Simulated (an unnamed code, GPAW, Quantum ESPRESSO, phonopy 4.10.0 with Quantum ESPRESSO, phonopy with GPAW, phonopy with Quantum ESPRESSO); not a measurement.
# CaI2 (P-3m1): modes at Γ in several programs, part 3 of 3

Is this structure of CaI2 (P-3m1) stable at the zone centre, and do the programs agree?

unnamed code; DFT LDA, scalar-relativistic, plane waves, PAW (first level; the others are named where they enter).

So far, highest optical zone-centre mode (no LO-TO term) (cm⁻¹): step 5 (linear response in the unnamed code, LDA) 235; step 8 (from forces to phonons, GPAW LDA (own cell)) 234.

### 11. Displaced cells, Quantum ESPRESSO LDA

Level of this step: DFT LDA, plane waves, GBRV ultrasoft pseudopotentials (Quantum ESPRESSO).

In this tall cell the chosen directions point almost along c, so the in-plane shifts are only some thousandths of an Å and the in-plane and shear modes carry more noise.

The input, forces.py:

```python
import os
import numpy as np
from ase.io import read, write
from ase.calculators.espresso import Espresso, EspressoProfile
from glob import glob

def calculator(label):
    return Espresso(profile=EspressoProfile(command='mpirun -n 2 pw.x -nk 2', pseudo_dir=os.path.abspath('pseudo')), directory=label,
                    pseudopotentials={'Ca': 'Ca.upf', 'I': 'I.upf'}, kpts=(6, 6, 1),
                    input_data=dict(ecutwfc=40.0, ecutrho=240.0, occupations='smearing', smearing='gaussian', degauss=0.002, conv_thr=1e-10,
                                    mixing_beta=0.7, electron_maxstep=200, tprnfor=True, tstress=False))

forces = []
for name in sorted(glob('POSCAR-*')):
    atoms = read(name, format='vasp')
    atoms.calc = calculator(name.replace('POSCAR', 'disp'))
    forces.append(atoms.get_forces())
    print(name, 'energy', round(atoms.get_potential_energy(), 6), 'eV  largest force', round(float(abs(forces[-1]).max()), 5), 'eV/A', flush=True)
np.save('forces.npy', np.array(forces))
```

The input, POSCAR:

```
Ca I 
 1.0000000000000000
     4.3461205725695882    0.0000000000000000    0.0000000000000000
    -2.1730602862847941    3.7638508237554333    0.0000000000000000
     0.0000000000000000    0.0000000000000000   30.3999999999999950
 Ca  I  
   1   2
Direct
  0.0000000000000000  0.0000000000000000  0.3289474000000000
  0.3333333333333334  0.6666666666666667  0.3866366500000000
  0.6666666666666666  0.3333333333333334  0.2712581500000000
```

The input, displace.py:

```python
import phonopy
from phonopy.interface.calculator import read_crystal_structure, write_supercells_with_displacements

cell, info = read_crystal_structure('POSCAR', interface_mode='vasp')
ph = phonopy.Phonopy(cell, supercell_matrix=[1, 1, 1], primitive_matrix='P')
ph.generate_displacements(distance=0.01)
write_supercells_with_displacements('vasp', ph.supercell, ph.supercells_with_displacements)
ph.save('phonopy_disp.yaml')
print(len(ph.supercells_with_displacements), 'displaced supercells of', len(ph.supercell), 'atoms')
```

Run with:

```sh
$ python displace.py
$ python forces.py
```

The log of the run:

```text
POSCAR-001 energy -2784.389547 eV  largest force 0.0688 eV/A
POSCAR-002 energy -2784.389644 eV  largest force 0.03675 eV/A
POSCAR-003 energy -2784.389705 eV  largest force 0.03695 eV/A
```

The largest force components lie between 0.037 and 0.069 eV/Å.

### 12. Force constants by phonopy, Quantum ESPRESSO LDA

The input, phonons.py:

```python
import numpy as np
import phonopy

ph = phonopy.load('phonopy_disp.yaml', produce_fc=False, is_nac=False)
f = np.load('forces.npy')
ph.forces = f - f.mean(axis=1, keepdims=True)
ph.produce_force_constants()
ph.symmetrize_force_constants()
ph.run_qpoints([[0, 0, 0]])
print('THz', np.round(ph.qpoints.frequencies[0], 3))
ph.set_irreps([0, 0, 0], degeneracy_tolerance=0.05)
ph.show_irreps()
```

Run with:

```sh
$ python phonons.py
```

The log of the run:

```text
THz [-0.    -0.     0.     2.145  2.145  2.764  5.013  5.013  7.006]

-------------------------------
  Irreducible representations
-------------------------------
q-point: [0. 0. 0.]
Point group: -3m
Point group at q-point: -3m

Original rotation matrices:

     1         2         3         4         5         6
 --------  --------  --------  --------  --------  --------
  1  0  0  -1  0  0   0 -1  0   0  1  0  -1  1  0   1 -1  0
  0  1  0   0 -1  0   1 -1  0  -1  1  0  -1  0  0   1  0  0
  0  0  1   0  0 -1   0  0  1   0  0 -1   0  0  1   0  0 -1

     7         8         9        10        11        12
 --------  --------  --------  --------  --------  --------
  0  1  0   0 -1  0   1 -1  0  -1  1  0  -1  0  0   1  0  0
  1  0  0  -1  0  0   0 -1  0   0  1  0  -1  1  0   1 -1  0
  0  0 -1   0  0  1   0  0 -1   0  0  1   0  0 -1   0  0  1

Transformation matrix:

 1.000  0.000  0.000
 0.000  1.000  0.000
 0.000  0.000  1.000

Rotation matrices after transformation matrix:

     E         i        C3        S6        C3        S6
 --------  --------  --------  --------  --------  --------
  1  0  0  -1  0  0   0 -1  0   0  1  0  -1  1  0   1 -1  0
  0  1  0   0 -1  0   1 -1  0  -1  1  0  -1  0  0   1  0  0
  0  0  1   0  0 -1   0  0  1   0  0 -1   0  0  1   0  0 -1

    C2'       sgd       C2'       sgd       C2'       sgd
 --------  --------  --------  --------  --------  --------
  0  1  0   0 -1  0   1 -1  0  -1  1  0  -1  0  0   1  0  0
  1  0  0  -1  0  0   0 -1  0   0  1  0  -1  1  0   1 -1  0
  0  0 -1   0  0  1   0  0 -1   0  0  1   0  0 -1   0  0  1

Character table:

  1 (  -0.000): Not found. Try adjusting tolerance value in IRREPS.
    ( 3,   0.0) ( 3, 180.0) ( 0,   0.0) ( 0,   0.0) ( 0,   0.0) ( 0,   0.0)
    ( 1, 180.0) ( 1,   0.0) ( 1, 180.0) ( 1,   0.0) ( 1, 180.0) ( 1,   0.0)

  4 (   2.145): Eg
    ( 2,   0.0) ( 2,   0.0) ( 1, 180.0) ( 1, 180.0) ( 1, 180.0) ( 1, 180.0)
    ( 0,   0.0) ( 0,   0.0) ( 0,   0.0) ( 0,   0.0) ( 0,   0.0) ( 0,   0.0)

  6 (   2.764): A1g
    ( 1,   0.0) ( 1,   0.0) ( 1,   0.0) ( 1,   0.0) ( 1,   0.0) ( 1,   0.0)
    ( 1,   0.0) ( 1,   0.0) ( 1,   0.0) ( 1,   0.0) ( 1,   0.0) ( 1,   0.0)

  7 (   5.013): Eu
    ( 2,   0.0) ( 2, 180.0) ( 1, 180.0) ( 1,   0.0) ( 1, 180.0) ( 1,   0.0)
    ( 0,   0.0) ( 0,   0.0) ( 0,   0.0) ( 0,   0.0) ( 0,   0.0) ( 0,   0.0)

  9 (   7.006): A2u
    ( 1,   0.0) ( 1, 180.0) ( 1,   0.0) ( 1, 180.0) ( 1,   0.0) ( 1, 180.0)
    ( 1, 180.0) ( 1,   0.0) ( 1, 180.0) ( 1,   0.0) ( 1, 180.0) ( 1,   0.0)
```

Worked out from the results:

| Property | Result |
| --- | --- |
| lowest optical zone-centre mode | 71.54 cm⁻¹ |

No LO-TO term; unit eigenvectors of the mass-weighted matrix. Modes at Γ, with each element's share of the kinetic energy:

```
mode  frequency (cm⁻¹)  Ca %  I %
   1               0.0    14   86
   2               0.0    14   86
   3               0.0    14   86
   4              71.5     0  100
   5              71.5     0  100
   6              92.2     0  100
   7             167.2    86   14
   8             167.2    86   14
   9             233.7    86   14
```

The highest optical mode goes from 234.8 cm⁻¹ in the first level to 233.7 cm⁻¹ in the same cell.

### 13. Side by side: unnamed-code LDA and Quantum ESPRESSO LDA GBRV ultrasoft 40

Modes are paired by rank here, not by symmetry.

Numbers from this step:

- root-mean-square difference: 0.48 cm⁻¹

Mode numbers are those of the first run; the acoustic modes at Γ are left out. Frequencies side by side, by row:

```csv
q (reciprocal lattice),mode,unnamed-code LDA (cm⁻¹),Quantum ESPRESSO LDA GBRV ultrasoft 40 (cm⁻¹)
0 0 0,4,71.47,71.54
0 0 0,5,71.47,71.54
0 0 0,6,92.07,92.2
0 0 0,7,166.9,167.2
0 0 0,8,166.9,167.2
0 0 0,9,234.8,233.7
```

The largest difference on the solved modes is 1.09 cm⁻¹, 0.46 % of the first level's highest frequency.

### 14. The ladder

Results are set side by side.

Optical modes at the zone centre, no LO-TO term. Levels:

```csv
level,volume (Å³/atom),highest (cm⁻¹),median (cm⁻¹),lowest optical (cm⁻¹),imaginary modes,CPU time (s)
unnamed-code LDA,165.8,234.8,129.5,71.5,0,251
GPAW LDA 500 (own cell),166.2,233.7,129.8,71.5,0,-
Quantum ESPRESSO LDA GBRV ultrasoft 40,165.8,233.7,129.7,71.5,0,-
```

The highest mode spans 233.7 to 234.8 cm⁻¹ over the rows.

### 15. Summary of results

```
space group after relaxation                                            : P-3m1
area per atom                                                           : 5.45 Å²
gap on the k-mesh                                                       : 3.54 eV
highest and lowest optical mode, unnamed-code LDA                             : 235 and 72 cm⁻¹
highest and lowest optical mode, GPAW LDA 500 (own cell)                : 234 and 72 cm⁻¹
highest and lowest optical mode, Quantum ESPRESSO LDA GBRV ultrasoft 40 : 234 and 72 cm⁻¹
highest optical zone-centre mode (no LO-TO term) (first level)          : 234.8 cm⁻¹
```

With unnamed-code LDA the optical modes of CaI2 at the zone centre run from 71 to 235 cm⁻¹, so it is stable at Γ. In the first level's cell, Quantum ESPRESSO LDA GBRV ultrasoft 40 misses unnamed-code LDA by 0.20 % of its highest frequency (root mean square). Each in its own relaxed cell, GPAW LDA 500 misses unnamed-code LDA by 0.21 % of its highest frequency (root mean square). GPAW LDA 500 (own cell) and Quantum ESPRESSO LDA GBRV ultrasoft 40 stand 0.028 % apart by the same measure, nearer to each other than either is to the first; both take finite shifts, while the first is linear response. Where modes are paired by rank, a crossing of modes can hide larger changes than these shares show. Run on this crystal but set aside and not shown: CP2K LDA DZVP-MOLOPT-SR-GTH (Gaussian sets with semicore s-block shells gave wrong forces in tests; it missed the first level by 1.9 % in the root mean square). No row of the table has an imaginary mode at the zone centre; other wavevectors were not solved. These are harmonic frequencies at zero temperature: anharmonic shifts and linewidths and thermal expansion are left out. Spin-orbit coupling is left out, which can matter for the heavy elements here. The sheet is repeated along c with vacuum between and no cut of the Coulomb interaction. The sheet was typed on a prototype.

[Host names and launcher messages were left out of these logs when they were recorded.]

[Logs are printed without paths, hosts, clocks, repeated set-up lines and the standing remarks that a program may print on its own settings, such as how far it seeks lower states.]

[Hosts, paths, dates, database ids (printed as entryN), source tags and the programs' standing remarks are cut or masked in the printed files.]

[This study's Quantum ESPRESSO runs used version 7.5.]
